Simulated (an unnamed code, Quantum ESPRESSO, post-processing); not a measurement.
Records of electronic-structure calculations.

```xyz
6
Lattice="2.687 0.000 0.000 0.000 2.687 0.000 0.000 0.000 26.600" Properties=species:S:1:pos:R:3 subject="The work function of Rh(100), 5 layers, one monolayer of Si on hollow sites, level by level" method="plane-wave DFT, PBE, GBRV ultrasoft pseudopotentials (and 5 further levels or steps)" program="unnamed code, Quantum ESPRESSO 7.5 and post-processing" settings_of_one_run="cutoff 40 Ry, smearing, Marzari-Vanderbilt smearing, smearing width 0.02 Ry, assume isolated esm, esm bc bc1, SCF threshold 1.00e-7 Ry, gbrv-pbe-1.5 potentials, 10×10×1 k-mesh, mpi ranks 4, pools 4, omp threads 1" notes="Without a correction the vacuum potential slopes by 28 meV/Å, so no single vacuum level can be read." covered_face_by_esm="5.47 eV" covered_face_by_dft="5.43 eV"
Rh    0.000    0.000   -4.706
Rh    1.344    1.344   -2.806
Rh    0.000    0.000   -0.906
Rh    1.344    1.344    1.016
Rh    0.000    0.000    3.040
Si    1.344    1.344    4.706
```

Measured cost of this study's runs, whether or not they are used above (SiRh5, 6 atoms), on shared hosts:

| program | run | level | k-mesh | cutoff | hardware | runs | wall time |
| --- | --- | --- | --- | --- | --- | --- | --- |
| unnamed code | relaxation of atoms | PBE | 10×10×1 | 420 eV | 4 threads of Arm Neoverse V1 | 1 | 24 s |

Each time is that of one step. Some steps read the files of earlier runs, which need not all be listed here.

[Logs are printed without paths, hosts, clocks, repeated set-up lines and the standing remarks that a program may print on its own settings, such as how far it seeks lower states.]

[Hosts, paths, dates, database ids (printed as entryN), source tags and the programs' standing remarks are cut or masked in the printed files.]

[Maps of the electrostatic potential energy from the unnamed code leave out the sawtooth potential of an applied field or a dipole correction, so their vacuum need not be flat; planar profiles and work functions include it.]
